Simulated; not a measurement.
# W2C monolayer: modes against biaxial strain in the plane of the sheet, part 3 of 3

Aim: how do the optical modes of W2C monolayer shift and split under this strain?

DFT PBE, scalar-relativistic, plane waves, PAW; PAW set soft_1.

So far, highest optical mode at the zone centre (no LO-TO term) (cm⁻¹): step 5 (zone-centre response at rest) 713; step 7 (strain 5 %) 656.

### 8. A member of the series: biaxial strain of -3 % in the plane of the sheet

The cell takes a biaxial strain of -3 % in the plane of the sheet. The cell is held, and the atoms relax in it.

File input.yaml:

```yaml
crystal:
  lattice:
    - [2.7877104739, 0.0, 0.0]
    - [-1.393855237, 2.4142280888, 0.0]
    - [0.0, 0.0, 28.6]
  atoms:
    - { symbol: C, position: [0.0, 0.0, 0.3496503497] }
    - { symbol: W, position: [0.3333333333, 0.6666666667, 0.3972100659] }
    - { symbol: W, position: [0.6666666667, 0.3333333333, 0.3020906335] }
  periodic: [true, true, false]
kpoints:
  mp_grid: { grid: [18, 18, 1] }
hamiltonian:
  xc: pbe
  pseudopotentials: { kind: paw, paw: { folder: soft_1 } }
scf:
  occupations: { method: methfessel_paxton, width: 0.2 }
output:
  forces: true
  stress: true
  eigenvalues: true
relax:
  adjacent_minimum: "off"
  f_tol: 0.001
  max_steps: 60
```

Launch:

```sh
> dft run input.yaml --threads 4 --pin off --max-ram 16384MiB --backend cpu --events-out ev --progress --plain --runs-dir out
```

Numbers of over 12 decimals in the logs are rounded to 6 here.

What it wrote:

```text
[...]
Crystal: 3 atoms, lattice volume = 192.483 Å³
Basis set: ecut = 420 eV, 3815 PW (Γ), exchange–correlation on 40×40×384 points (8 copies of the dense FFT grid, shifted against one another)
Bands: 20, of which v1, the nominal top of the filled ones, is band 16 counted from 1 (15 counted from 0)
Symmetry: 12 space group operations
[...]
--- Relaxed structure (4 steps of the walk, 4 accepted, 0 SCFs on fresh bases) ---
  F+E_penalty+E_count = -21019.58138736 eV   max|allowed force component| = 9.219e-4 eV/Å
  cell:  # Å, volume = 192.4828 Å³
    - [2.787710, 2.8867486208994664e-11, 0.0]
    - [-1.393855, 2.414228, 0.0]
    - [0.0, 0.0, 28.6]
  atoms:
    - { symbol: C, position: [0, 0, 0.349650] }
    - { symbol: W, position: [0.333333, 0.666667, 0.397695] }
    - { symbol: W, position: [0.666667, 0.333333, 0.301606] }
[key lines of the parts left out:]
SCF converged after 3 iterations
Free energy (F): -21019.581387 eV
Fermi energy:    -5.105581 eV
P = ½ c Tr σ = 12.0096 N/m
```

The job ended after 8.6 s (4 threads of Arm Neoverse V2, shared host; peak memory 0.53 GiB; 32 s of CPU time).

The steps of the relaxation:

```tsv
step	energy less that of the first step (eV)	largest force component (eV/Å)
1	0.0000	0.3103
2	-0.0042	0.0417
3	-0.0043	0.0010
4	-0.0043	0.0009
```

The run keeps the 12 symmetry operations that it works with, so distortions that break them were not tested.

The atoms that moved most (Å):

```tsv
atom	dx	dy	dz	length
W3	0.000	0.000	-0.014	0.014
W2	0.000	0.000	0.014	0.014
```

Final coordinates:

```xyz
3
Lattice="2.7877 0.0000 0.0000 -1.3939 2.4142 0.0000 0.0000 0.0000 28.6000" Properties=species:S:1:pos:R:3
C     0.0000    0.0000   10.0000
W     0.0000    1.6095   11.3741
W     1.3939    0.8047    8.6259
```

This step gave:

```
area per atom : 2.243 Å²
```

The largest force component left is 0.92 meV/Å.

### 9. Zone-centre modes of the member: biaxial strain of -3 % in the plane of the sheet

The zone-centre modes follow for biaxial strain of -3 % in the plane of the sheet.

input.yaml, the sections that differ from step 8:

```yaml
crystal:
  lattice:
    - [2.7877104739, 0.0, 0.0]
    - [-1.393855237, 2.4142280888, 0.0]
    - [0.0, 0.0, 28.6]
  atoms:
    - { symbol: C, position: [0.0, 0.0, 0.3496503497] }
    - { symbol: W, position: [0.3333333333, 0.6666666667, 0.3976950456] }
    - { symbol: W, position: [0.6666666667, 0.3333333333, 0.3016056538] }
  periodic: [true, true, false]
output:
  eigenvalues: true
phonons:
  method: dfpt
# kpoints, hamiltonian, scf: as in step 8
# relax: removed
```

What it wrote:

```text
[...]
Crystal: 3 atoms, lattice volume = 192.483 Å³
Basis set: ecut = 420 eV, 3815 PW (Γ), exchange–correlation on 40×40×384 points (8 copies of the dense FFT grid, shifted against one another)
Bands: 20, of which v1, the nominal top of the filled ones, is band 16 counted from 1 (15 counted from 0)
Symmetry: 12 space group operations
[...]
k-point 2: bands = [... 12 lower, -8.5542, -6.6621, -6.5229, -5.9860, -5.4410, -4.5359, -4.0077, -3.5728, ... 4 higher]
  k-point 90: bands = [... 12 lower, -7.6377, -6.7868, -6.6174, -5.9914, -4.4035, -3.3246, -2.0976, -0.6021, ... 4 higher]
[...]
ASR residual: 2.733e-5 → 0.000e0 eV/Å²; symmetrization residual: 1.010e-5 eV/Å²
[...]
ASR residual per site (eV/Å²): 2.73e-5 2.23e-5 2.14e-5
  Γ frequencies (cm⁻¹): 0.00 0.00 0.00 106.41 106.41 180.97 575.89 575.89 740.80
[...]
[key lines of the parts left out:]
SCF converged after 12 iterations
Free energy (F): -21019.581387 eV
Fermi energy:    -5.105592 eV
```

Elapsed: 72 s, on 4 threads; peak memory 1.4 GiB; 4.6 min of CPU time.

Numbers from this step:

```
sum-rule residual before enforcement                    : 2.73e-5 eV/Å²
highest optical mode at the zone centre (no LO-TO term) : 740.8 cm⁻¹
lowest optical zone-centre mode                         : 106.4 cm⁻¹
```

Patterns of degenerate modes are one choice out of their space. The modes at Γ (shares of kinetic energy by element, %):

```tsv
mode	frequency (cm⁻¹)	symmetry	C %	W %
1	0.0	acoustic	3	97
2	0.0	acoustic	3	97
3	0.0	acoustic	3	97
4	106.4	Eg	0	100
5	106.4	Eg	0	100
6	181.0	A1g	0	100
7	575.9	Eu	97	3
8	575.9	Eu	97	3
9	740.8	A2u	97	3
```

The lowest optical mode is real, 106 cm⁻¹, and the highest lies at 740.8 cm⁻¹.

For the highest optical mode at the zone centre (no LO-TO term), step 5 gave 713 cm⁻¹; this run, with strain -3 %, gives 741 cm⁻¹ (+4 %).

### 10. The series together

The members are set side by side, also those not shown above.

Energies are extrapolated to zero smearing, and E0 is that at rest; the cell is clamped and the atoms are relaxed; all runs use 18×18×1 k points and Methfessel-Paxton smearing of 0.2 eV. State of the crystal along the series:

```tsv
strain (%)	E - E0 (meV/atom)
-3	47.27
-2	19.63
-1	4.686
0	0
1	3.103
2	8.828
3	15.58
4	23.34
5	36.27
```

Optical modes are counted from below at rest and tracked from member to member by their patterns, and modes that stay within 0.3 cm⁻¹ of each other stand once; labels, where given, are those at rest; the cell is clamped and the atoms are relaxed; all runs use 18×18×1 k points and Methfessel-Paxton smearing of 0.2 eV. Optical modes along the series:

```tsv
strain (%)	optical mode 1 Eg (cm⁻¹)	optical mode 2 A1g (cm⁻¹)	optical mode 3 Eu (cm⁻¹)	optical mode 4 A2u (cm⁻¹)
-3	106.4	181	575.9	740.8
-2	101.4	175.3	573.6	732
-1	95.02	166.1	574	722.6
0	93.6	157.3	579.3	713.2
1	89.76	139.8	593	704.6
2	96.34	138.5	622.4	697.6
3	109.7	136.3	638.9	685.4
4	120.1	172.7	650.2	671.4
5	120.1	162.6	649.9	656
```

Value and slope at zero strain of a cubic (a lower polynomial where under five rows exist) through the rows within 2 % of rest. Slopes at rest:

```tsv
mode	frequency (cm⁻¹)	shift per percent of strain (cm⁻¹)
optical mode 1 Eg	91.9	-3.09
optical mode 2 A1g	154.4	-14.51
optical mode 3 Eu	579	8.55
optical mode 4 A2u	713.2	-9.1
```

### 11. Outcome

```json
{
  "members": "9",
  "highest optical mode at the zone centre (no LO-TO term), at rest": "713.2 cm⁻¹",
  "optical mode 1 Eg, shift per percent": "-3.09 cm⁻¹",
  "optical mode 2 A1g, shift per percent": "-14.51 cm⁻¹",
  "optical mode 3 Eu, shift per percent": "8.55 cm⁻¹",
  "optical mode 4 A2u, shift per percent": "-9.10 cm⁻¹"
}
```

Within 2 % of rest optical mode 1 Eg, optical mode 2 A1g and optical mode 3 Eu bend away from a straight line, so a single slope holds only near rest. These are harmonic frequencies at zero temperature: anharmonic shifts, linewidths and thermal expansion are left out. Spin-orbit coupling is left out, which can matter for the heavy elements here. With no gap, or one that is small against the smearing, the frequencies hang on the k mesh and the smearing, most of all near Kohn anomalies. The starting cell was built on a prototype and not taken from a measurement. Only the zone centre was solved, so an instability at another wavevector cannot show here.

[Logs are printed without paths, hosts, clocks, repeated set-up lines and the standing remarks that a program may print on its own settings, such as how far it seeks lower states.]

[Hosts, paths, dates, database ids (printed as entryN), source tags and the programs' standing remarks are cut or masked in the printed files.]
